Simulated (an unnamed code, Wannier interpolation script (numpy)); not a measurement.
## honeycomb As sheet capped with H on both sides: spin Hall conductivity from Wannier functions

Aim: the intrinsic spin Hall conductivity of honeycomb As sheet capped with H on both sides and its change with filling.

Main program and level: unnamed code; PBE, plane waves, spinors with spin–orbit coupling; Wannier interpolation.

## 1. Starting point

The cell holds 4 atoms: 2 As and 2 H. Cell: a = 4.361 Å, b = 4.361 Å, c = 16.150 Å, α = 90.0°, β = 90.0°, γ = 120.0°. own sheet built from covalent radii, 13 A of vacuum; start for a relaxation. Vacuum lies along c.

 

## 2. Coarse relaxation

The built sheet is only a guess, so atoms and in-plane cell are relaxed first, cheaply: no spin–orbit coupling and a coarse mesh. The height of the cell is held.

input.yaml reads:

```yaml
crystal:
  lattice:
    - [4.360931, 0.0, 0.0]
    - [-2.180465, 3.776677, 0.0]
    - [0.0, 0.0, 16.15]
  atoms:
    - { symbol: As, position: [0.33333333, 0.66666667, 0.50464396] }
    - { symbol: As, position: [0.66666667, 0.33333333, 0.49535604] }
    - { symbol: H, position: [0.33333333, 0.66666667, 0.59752322] }
    - { symbol: H, position: [0.66666667, 0.33333333, 0.40247678] }
kpoints:
  mp_grid: { grid: [5, 5, 1] }
scf:
  occupations: { method: fermi_dirac, width: 0.05 }
  max_iter: 100
  lower_state_search: "off"
hamiltonian:
  xc: pbe
  pseudopotentials: { kind: paw, paw: { folder: soft_1 } }
relax:
  adjacent_minimum: "off"
  f_tol: 0.05
  max_steps: 40
  cell: { fix: [c, alpha, beta] }
```

The run is started by

```sh
$ dft run input.yaml --threads 4 --pin off --max-ram 10240MiB --backend cpu --events-out ev --progress --plain --runs-dir out
```

Numbers of over 12 decimals in the logs are rounded to 6 here.

What it wrote:

```text
Engine: dft, aarch64-unknown-linux-gnu
Pseudopotentials: kind: paw
Pseudopotential: As, paw, valence charge 15, recommended cutoff 420 eV (normal), soft_1/As.paw
Pseudopotential: H, paw, valence charge 1, recommended cutoff 420 eV (normal), soft_1/H.paw
Functional definition: PBE
  parameter kappa = 0.804
  parameter beta = 0.066725
  exchange = pbe_x(kappa = kappa, mu = beta*pi^2/3)
[...]
cell:  # Å, volume = 300.5191 Å³
    - [4.635371, -3.0684189095363415e-7, 0]
    - [-2.317685, 4.014349, 0]
    - [0, 0, 16.15]
  atoms:
    - { symbol: As, position: [0.333333, 0.666667, 0.499564] }
    - { symbol: As, position: [0.666667, 0.333333, 0.500436] }
    - { symbol: H, position: [0.333333, 0.666667, 0.594400] }
    - { symbol: H, position: [0.666667, 0.333333, 0.405600] }
[key lines of the parts left out:]
SCF converged after 6 iterations
Free energy (F): -9743.530648 eV
Fermi energy:    -1.468289 eV
P = ⅓ Tr σ = 0.0106 GPa (0.106 kbar)
```

Elapsed: 2.5 s, on 4 threads of Arm Neoverse V2, shared host; peak memory 0.49 GiB.

Relaxation path:

| step | energy less that of the first step (eV) | largest force component (eV/Å) | pressure (GPa) | volume (Å³) |
| --- | --- | --- | --- | --- |
| 1 | 0.0000 | 1.0643 | 2.00 | 265.99 |
| 2 | -0.2230 | 0.5278 | 0.39 | 292.55 |
| 3 | -0.3044 | 0.0667 | -0.01 | 301.20 |
| 4 | -0.3048 | 0.0038 | 0.00 | 300.52 |
| 5* | -0.3101 | 0.0019 | 0.01 | 300.52 |

Relaxation steps marked * repeat the geometry before them on a plane-wave basis chosen anew for their cell, so energy and pressure can jump there.

The run keeps the 12 symmetry operations that it works with, so distortions that break them were not tested.

| cell as run | before | after | change |
| --- | --- | --- | --- |
| a (Å) | 4.361 | 4.635 | +6.3 % |
| b (Å) | 4.361 | 4.635 | +6.3 % |

The atoms that moved most (Å, along periodic axes as changes of fractional coordinates times the final cell, across vacuum about the mean position):

| atom | dx | dy | dz | length |
| --- | --- | --- | --- | --- |
| As1 | 0.000 | 0.000 | -0.082 | 0.082 |
| As2 | 0.000 | 0.000 | 0.082 | 0.082 |
| H4 | 0.000 | 0.000 | 0.050 | 0.050 |
| H3 | 0.000 | 0.000 | -0.050 | 0.050 |

The relaxed structure:

```xyz
4
Lattice="4.6354 0.0000 0.0000 -2.3177 4.0143 0.0000 0.0000 0.0000 16.1500" Properties=species:S:1:pos:R:3
As    0.0000    2.6762    8.0680
As    2.3177    1.3381    8.0820
H     0.0000    2.6762    9.5996
H     2.3177    1.3381    6.5504
```

## 3. Relaxation

A finer mesh and a tighter force limit carry the relaxation on; a new start also renews the basis for the changed cell.

input.yaml, the sections that differ from step 2:

```yaml
crystal:
  lattice:
    - [4.6353708661, -3.068e-07, 0.0]
    - [-2.3176851673, 4.0143490795, 0.0]
    - [0.0, 0.0, 16.15]
  atoms:
    - { symbol: As, position: [0.3333333333, 0.6666666667, 0.4995637806] }
    - { symbol: As, position: [0.6666666667, 0.3333333333, 0.5004362194] }
    - { symbol: H, position: [0.3333333333, 0.6666666667, 0.5943999626] }
    - { symbol: H, position: [0.6666666667, 0.3333333333, 0.4056000374] }
kpoints:
  mp_grid: { grid: [6, 6, 1] }
relax:
  adjacent_minimum: "off"
  f_tol: 0.01
  max_steps: 60
  cell: { fix: [c, alpha, beta] }
# scf, hamiltonian: as in step 2
```

What it wrote:

```text
[...]
Crystal: 4 atoms, lattice volume = 300.519 Å³
Basis set: ecut = 420 eV, 5891 PW (Γ), exchange–correlation on 64×64×216 points (8 copies of the dense FFT grid, shifted against one another)
Bands: 20, of which v1, the nominal top of the filled ones, is band 16 counted from 1 (15 counted from 0)
Symmetry: 12 space group operations
[...]
k-points: 7 of 36
[...]
--- Relaxed structure (1 steps of the walk, 1 accepted, 1 SCFs on fresh bases) ---
[...]
cell:  # Å, volume = 300.5191 Å³
    - [4.635371, -3.0683083375402127e-7, 0.0]
    - [-2.317685, 4.014349, 0.0]
    - [0.0, 0.0, 16.15]
  atoms:
    - { symbol: As, position: [0.333333, 0.666667, 0.499564] }
    - { symbol: As, position: [0.666667, 0.333333, 0.500436] }
    - { symbol: H, position: [0.333333, 0.666667, 0.5943999626] }
    - { symbol: H, position: [0.666667, 0.333333, 0.405600] }
[key lines of the parts left out:]
SCF converged after 4 iterations
Free energy (F): -9743.484707 eV
Fermi energy:    -1.109762 eV
P = ⅓ Tr σ = 0.0310 GPa (0.310 kbar)
```

The job ended after 1.2 s (4 threads; peak memory 0.51 GiB; 4.1 s of CPU time).

Little changed from the start: no atom moved by 0.005 Å and no cell edge by 0.1 %.

## 4. The state with spin–orbit coupling

Without spin–orbit coupling the spin Hall conductivity of a non-magnetic crystal vanishes, so the run uses two-component states. It also sets the energy scale for the windows of the Wannier step. A path through the zone is solved too, as a test for the model.

input.yaml reads:

```yaml
crystal:
  lattice:
    - [4.6353708662, -3.068e-07, 0.0]
    - [-2.3176851674, 4.0143490795, 0.0]
    - [0.0, 0.0, 16.15]
  atoms:
    - { symbol: As, position: [0.3333333333, 0.6666666667, 0.4995637806] }
    - { symbol: As, position: [0.6666666667, 0.3333333333, 0.5004362194] }
    - { symbol: H, position: [0.3333333333, 0.6666666667, 0.5943999626] }
    - { symbol: H, position: [0.6666666667, 0.3333333333, 0.4056000374] }
kpoints:
  mp_grid: { grid: [5, 5, 1] }
  band_path:
    path:
      - [0.0, 0.0, 0.0]
      - [0.5, 0.0, 0.0]
      - [0.3333333333, 0.3333333333, 0.0]
      - [0.0, 0.0, 0.0]
    npoints: 15
scf:
  occupations: { method: fermi_dirac, width: 0.05 }
  n_extra_bands: 10
  max_iter: 120
  lower_state_search: "off"
hamiltonian:
  xc: pbe
  pseudopotentials: { kind: paw_fr, paw: { folder: soft_1 } }
magnetization:
  noncollinear: true
  spin_orbit: true
output:
  write_bands: true
  eigenvalues: true
checkpoint:
  write: ck
```

What it wrote:

```text
[...]
non-collinear run that drives no moment, with spin-orbit: no starting moment large enough to seed its density (crystal.atoms[].spin), no starting occupations that ask for one, no magnetisation constraint and no magnetic field, so the semilocal B_xc is pinned to zero
Crystal: 4 atoms, lattice volume = 300.519 Å³
Basis set: ecut = 420 eV, 5891 PW (Γ)
Bands: 42, of which v1, the nominal top of the filled ones, is band 32 counted from 1 (31 counted from 0)
Symmetry: 12 space group operations + 12 with time reversal
[...]
k-points: 5 of 25
Projection manifold: j_resolved (fully-relativistic pseudo-atomic orbitals)
[...]
SCF iter   1: F=—  HF=-9744.256626 eV  |F-HF|=—  |Δ(HF+E_count)|=         —  Δρ=2.37e-2  dr2=1.42e0  dr2_m=0.00e0 (ungated)  ethr=3.10e-3  |M|=0.00e0 ∫|m|=0.00e0 μB  |m|>n=0.0e0 m-floor=0.0e0 τ_xc=0.0e0  β_m=0.30  ⟨swp⟩=11.2  Hψ=587  notcnv=0  defer=2
[...]
spin=Noncollinear: Resta preconditioning applied to the charge; magnetization (m_x, m_y, m_z) channels mix plain (no charge-response kernel on spin).
SCF iter   2: F=—  HF=-9743.985694 eV  |F-HF|=—  |Δ(HF+E_count)|=   2.71e-1  Δρ=1.53e-2  dr2=6.06e-1  dr2_m=0.00e0 (ungated)  ethr=3.10e-3  |M|=0.00e0 ∫|m|=0.00e0 μB  |m|>n=0.0e0 m-floor=0.0e0 τ_xc=0.0e0  β_m=0.58  ⟨swp⟩=2.8  Hψ=142  notcnv=0  defer=10
[...]
SCF iter   8: F=-9743.784274 eV  HF=-9743.784274 eV  |F-HF|=3.61e-9  |Δ(HF+E_count)|=   6.06e-8  Δρ=9.92e-7  dr2=2.45e-9  dr2_m=0.00e0 (ungated)  ethr=3.13e-10  |M|=0.00e0 ∫|m|=0.00e0 μB  |m|>n=0.0e0 m-floor=0.0e0 τ_xc=0.0e0  ⟨swp⟩=3.6  Hψ=254  notcnv=0
SCF 1 converged in 8 iterations: F = -9743.784274 eV  dr2 = 2.45e-9
[...]
NSCF: frozen V_eff on 46 k-points
SCF converged after 8 iterations
Magnetization: |M| = 0.0000 μB,  M = (+0.0000, +0.0000, +0.0000) μB
Absolute magnetization: 0.0000 μB (∫|m|)
  site 0: m = (+0.0000, +0.0000, +0.0000) μB, |m| = 0.0000 μB  (R = 0.63 Å)
  site 1: m = (+0.0000, +0.0000, +0.0000) μB, |m| = 0.0000 μB  (R = 0.63 Å)
  site 2: m = (+0.0000, +0.0000, +0.0000) μB, |m| = 0.0000 μB  (R = 0.63 Å)
  site 3: m = (+0.0000, +0.0000, +0.0000) μB, |m| = 0.0000 μB  (R = 0.63 Å)
Free energy (F): -9743.784274 eV
[...]
Internal energy: -9743.784274 eV  (E = F + TS)
E sigma→0 (E₀):  -9743.784274 eV
Entropy (-TS):   -0.000000 eV (-0.000 meV/atom)
Fermi energy:    -1.484200 eV
[...]
--- Band table (eV; the first three rows and the last of 5) ---
  k-point 0: bands = [... 28 lower, -4.8505, -4.8505, -4.7922, -4.7922, -0.6923, -0.6923, -0.5232, -0.5232, ... 6 higher]
  k-point 1: bands = [... 28 lower, -5.1031, -5.1031, -4.1038, -4.1038, -0.5559, -0.5559, 0.2938, 0.2938, ... 6 higher]
  k-point 2: bands = [... 28 lower, -5.5577, -5.5577, -3.6359, -3.6359, 0.7048, 0.7048, 1.2174, 1.2174, ... 6 higher]
  k-point 4: bands = [... 28 lower, -5.8814, -5.8814, -2.3426, -2.3426, -0.0466, -0.0466, 1.6451, 1.6451, ... 6 higher]
```

Wall time 16 s (4 threads); peak memory 1.2 GiB.

In the SCF lines HF is the Harris–Foulkes energy and dr2 the Hartree energy of the density residual, in eV; the loop may stop once dr2 is under the threshold and the program's other checks hold. Hψ counts applications of the Hamiltonian.

Numbers from this step:

- Fermi energy: -1.484 eV
- gap, the smaller of mesh and path: 0.196 eV

The run, held to time reversal, converged; its Fermi energy lies at -1.48 eV on this program's zero.

## 5. Topological invariants

The run restarts from the converged density, follows the filled states over planes of the zone, and reads parities where the symmetry of the state allows it.

input.yaml, as its differences from that of step 4:

```diff
@@ -12,9 +12,2 @@
   mp_grid: { grid: [5, 5, 1] }
-  band_path:
-    path:
-      - [0.0, 0.0, 0.0]
-      - [0.5, 0.0, 0.0]
-      - [0.3333333333, 0.3333333333, 0.0]
-      - [0.0, 0.0, 0.0]
-    npoints: 15
 scf:
@@ -30,6 +23,5 @@
   spin_orbit: true
+checkpoint:
+  read: ck
 output:
-  write_bands: true
-  eigenvalues: true
-checkpoint:
-  write: ck
+  topological_invariants: true
```

What it wrote:

```text
[...]
Crystal: 4 atoms, lattice volume = 300.519 Å³
Basis set: ecut = 420 eV, 5891 PW (Γ)
Bands: 42, of which v1, the nominal top of the filled ones, is band 32 counted from 1 (31 counted from 0)
Symmetry: 12 space group operations + 12 with time reversal
[...]
k-points: 5 of 25
[...]
--- Topological invariants of the lowest 32 bands, as many as the electrons (of this functional, at the state reached) ---
  two sampled axes: the sheet's index is ν = 1
  bands 32 and 33 are separated throughout the plane, as estimated from the states at the SCF's k-points
  smallest direct gap kept (no minimum is searched for): 0.2058 eV, known to 1.1e-3 eV, at k = (0.3354, 0.3354, 0.0000) in reciprocal vectors
  plane       ν
  k3 = 0      1
[key lines of the parts left out:]
Converged-ψ floor refinement (derivative, response, wavefunction or occupation consumer): ⟨swp⟩=6.2  Hψ=798  notcnv=0
SCF converged after 2 iterations
Magnetization: |M| = 0.0000 μB,  M = (+0.0000, +0.0000, +0.0000) μB
Free energy (F): -9743.784274 eV
Fermi energy:    -1.484204 eV
```

Run time: 13 s. Hardware: 4 threads; peak memory 1.1 GiB; 48 s of CPU time.

Planes of the zone:

| normal | place | result |
| --- | --- | --- |
| b3 | centre | ν = 1 |

Odd-parity filled bands at the time-reversal-invariant points:

```
              k  odd bands
(0.0, 0.0, 0.0)         14
(0.0, 0.5, 0.0)         16
(0.5, 0.0, 0.0)         16
(0.5, 0.5, 0.0)         16
```

The Z₂ index is 1: the filled bands are those of a quantum spin Hall system, with protected edge states across the direct gap.

## 6. Overlaps and projections

The dense sums are done on a tight-binding model made from this coarse mesh. The frozen window covers the Fermi energy, where the model has to be best; the outer window reaches high to give the trial orbitals states to project on.

Trial orbitals: As 4s, As 4p and H 1s (20 spinor functions). The windows are counted from -1.11 eV, midway between the highest filled and the lowest empty state of the run before: outer to 10.0 eV above it, frozen to 2.5 eV.

input.yaml, as its differences from that of step 5:

```diff
@@ -26,2 +26,9 @@
 output:
-  topological_invariants: true
+  wannier:
+    kmesh: [4, 4, 1]
+    projections:
+      - { species: As, l: s, shell: 4 }
+      - { species: As, l: p, shell: 4 }
+      - { species: H, l: s, shell: 1 }
+    seedname: w
+    disentanglement: { window: [-15.15, 8.89], frozen_window: [-15.15, 1.41] }
```

What it wrote:

```text
[...]
Crystal: 4 atoms, lattice volume = 300.519 Å³
Basis set: ecut = 420 eV, 5891 PW (Γ)
Bands: 42, of which v1, the nominal top of the filled ones, is band 32 counted from 1 (31 counted from 0)
Symmetry: 12 space group operations + 12 with time reversal
[...]
k-points: 5 of 25
Projection manifold: j_resolved (fully-relativistic pseudo-atomic orbitals)
[...]
SCF iter   2: F=-9743.784274 eV  HF=-9743.784274 eV  |F-HF|=2.43e-9  |Δ(HF+E_count)|=   4.97e-8  Δρ=6.92e-7  dr2=1.19e-9  dr2_m=0.00e0 (ungated)  ethr=1.13e-11  |M|=0.00e0 ∫|m|=0.00e0 μB  |m|>n=0.0e0 m-floor=0.0e0 τ_xc=0.0e0  ⟨swp⟩=9.0  Hψ=409  notcnv=0
SCF 1 converged in 2 iterations: F = -9743.784274 eV  dr2 = 1.19e-9
[...]
WARN: eigensolver did not converge in 6 slots of this pass, the one above among them; of largest residual over every band (k=2): 2 band(s) unlocked (lowest unlocked band 40, counted from 0; max residual 5.62e-4 eV among the unlocked bands, 5.62e-4 eV over every band); of lowest unlocked band (k=4): band 38
the Wannier pass solved 7 of the 16 points of its mesh, and has the states at the others by symmetry: states obtained by the crystal's operations at points that were solved too leave a residual of 1.92e-13 eV (read by the count's bands and the next), within 1.11e-5 eV
[...]
SCF converged after 2 iterations
Magnetization: |M| = 0.0000 μB,  M = (+0.0000, +0.0000, +0.0000) μB
Absolute magnetization: 0.0000 μB (∫|m|)
  site 0: m = (+0.0000, +0.0000, +0.0000) μB, |m| = 0.0000 μB  (R = 0.63 Å)
  site 1: m = (+0.0000, +0.0000, +0.0000) μB, |m| = 0.0000 μB  (R = 0.63 Å)
  site 2: m = (+0.0000, +0.0000, +0.0000) μB, |m| = 0.0000 μB  (R = 0.63 Å)
  site 3: m = (+0.0000, +0.0000, +0.0000) μB, |m| = 0.0000 μB  (R = 0.63 Å)
Free energy (F): -9743.784274 eV
[...]
Internal energy: -9743.784274 eV  (E = F + TS)
E sigma→0 (E₀):  -9743.784274 eV
Entropy (-TS):   -0.000000 eV (-0.000 meV/atom)
Fermi energy:    -1.484204 eV
[...]
--- Band table (eV; the first three rows and the last of 5) ---
  k-point 0: bands = [... 28 lower, -4.8505, -4.8505, -4.7922, -4.7922, -0.6923, -0.6923, -0.5232, -0.5232, ... 6 higher]
  k-point 1: bands = [... 28 lower, -5.1032, -5.1032, -4.1038, -4.1038, -0.5559, -0.5559, 0.2938, 0.2938, ... 6 higher]
  k-point 2: bands = [... 28 lower, -5.5577, -5.5577, -3.6359, -3.6359, 0.7048, 0.7048, 1.2174, 1.2174, ... 6 higher]
  k-point 4: bands = [... 28 lower, -5.8814, -5.8814, -2.3426, -2.3426, -0.0466, -0.0466, 1.6451, 1.6451, ... 6 higher]
```

It took 25 s on 4 threads; peak memory 1.2 GiB.

The run warns that some states missed the solver's threshold; the test on the path below shows whether that reached the model.

The run wrote the overlaps, projections and energies for the next step.

## 7. Sums over the zone

Now the model is summed over the zone. Several meshes show the convergence; the finer ones use the symmetry of the state to skip equivalent points.

A script picks the subspace from the projections, lowers the spread by a short descent, and takes spin and orbital operators from the orthonormalised projections. Pairs of states closer than 0.02 eV are damped in the spin and orbital sums (the key broadening serves the optics alone). Meshes are rounded to multiples of the Wannier mesh, and the results are averaged over the point group, which imposes its zeros and equalities. The tops of the windows are set anew from the energies on the Wannier mesh. The cell holds 16.1 Å along the normal, vacuum included. Logs give S/cm of that cell; tables and results give the sheet's conductance, and components with a current or field along the normal have no meaning.

berry.in reads:

```
seed = w
model = projections
fermi_energy = -1.10975
temperature = 100
threads = 4
meshes = 40 40 1  88 88 1  132 132 1
reduce_mesh = true
outer_window = -15.15 8.88
frozen_window = -15.15 1.66
subspace_iterations = 15
spread_steps = 150
start = atomic
broadening = 0.1
bands_file = bands.tsv
path = 0 0 0  0.5 0 0  0.33333333 0.33333333 0  0 0 0
check_window = 1.6
```

The run is started by

```sh
$ python berry.py berry.in
```

What it wrote:

```text
Wannier interpolation of Berry-phase quantities

 bands 74, functions 20, k-points 16 (4 4 1), neighbours 8
 states in the outer window: 42 to 52; frozen: 16 to 18
 subspace: Omega_I = 32.3442 A^2 after 15 iterations; least singular value of the projections 4.47e-01; spread descent 48 steps; share on the trial orbitals 0.9698
 total spread 38.1374 A^2
   n      centre (A)                     spread (A^2)
   1    0.0000    3.1348    8.2684     1.7961
   2    0.0000    3.1348    8.2684     1.7961
   3    2.3177    0.8795    7.8816     1.7961
   4    2.3177    0.8795    7.8816     1.7961
   5    0.0000    2.7093    7.2657     2.3316
   6    0.0000    2.7093    7.2657     2.3316
[...]
sums are averaged over 24 operations of the point group (12 with time reversal)

 bands on the path within 1.6 eV of the Fermi level: miss against the run's own, r.m.s. 59.9 meV, largest 124 meV (250 levels)
 model ready after 1 s

 anomalous Hall conductivity at the Fermi level (S/cm)
   mesh            T = 0: yz          zx          xy    |  T: yz          zx          xy       seconds   points summed
   40   40    1          0.0         0.0         0.0  |         0.0         0.0         0.0       0.3      1600
   88   88    1          0.0         0.0         0.0  |         0.0         0.0         0.0       0.2       832
  132  132    1          0.0         0.0         0.0  |         0.0         0.0         0.0       0.4      1728
 mesh 40 40 1: spin Hall z:xy x:yz y:zx     227.5      -0.5       0.2; orbital     172.0      18.1       0.8; Nernst   0.000   0.000   0.000
 mesh 88 88 1: spin Hall z:xy x:yz y:zx     230.0      -0.5       0.2; orbital     175.5      18.1       0.9; Nernst   0.000   0.000   0.000
 mesh 132 132 1: spin Hall z:xy x:yz y:zx     229.8      -0.5       0.2; orbital     175.5      18.1       0.9; Nernst   0.000   0.000   0.000
 largest part removed by the averaging on the shifted mesh 40 40 1 (noise of model and mesh): ahc 3, shc 0, ohc 5

 at the Fermi level, T = 100 K: states below 12.000, density of states 0.028 /eV a cell
[...]
plasma energies xx yy zz (eV):    0.232    0.232    0.000
[...]
spin Hall conductivity ((hbar/e) S/cm); rows current, columns field
   x        -0.8        0.0        0.0
             0.0        0.8       -0.5
             0.0       -0.2        0.0
   y         0.0        0.8        0.5
             0.8        0.0        0.0
             0.2        0.0        0.0
   z         0.0      229.8        0.0
          -229.8        0.0        0.0
             0.0        0.0        0.0
 orbital (atom-centred) Hall conductivity ((hbar/e) S/cm); rows current, columns field
   x       -80.6        0.0        0.0
             0.0       80.6       18.1
             0.0       -0.9        0.0
   y         0.0       80.6      -18.1
            80.6        0.0        0.0
             0.9        0.0        0.0
   z         0.0      175.5        0.0
          -175.5        0.0        0.0
             0.0        0.0        0.0
[...]
done after 2 s
```

Run time: 2 s. Hardware: 4 threads; peak memory 0.11 GiB.

The model misses the run's bands near the Fermi energy by more than 50 meV r.m.s. or 400 meV, so its sums are not taken as properties.

Numbers from this step:

```
least singular value of the projections            : 0.4472
miss along the path near the Fermi energy, r.m.s.  : 0.05990 eV
miss along the path near the Fermi energy, largest : 0.1244 eV
```

## 8. Summary of results

| Property | Result |
| --- | --- |
| Hall conductivities | none obtained |

What this shows: No Hall value is taken from this chain: the model missed its limits, as told above.

[Logs and program files are shortened in this print: banners, set-up blocks, solver, clock and traceback lines can be left out without a mark of their own.]

[Logs are printed without paths, hosts, clocks, repeated set-up lines and the standing remarks that a program may print on its own settings, such as how far it seeks lower states.]

[Hosts, paths, dates, database ids (printed as entryN), source tags and the programs' standing remarks are cut or masked in the printed files.]

[Where a cell is said to come from a database of computed structures, the database is the Materials Project.]

[Lattice constants of own cells that a recipe calls measured were typed without a cited source.]
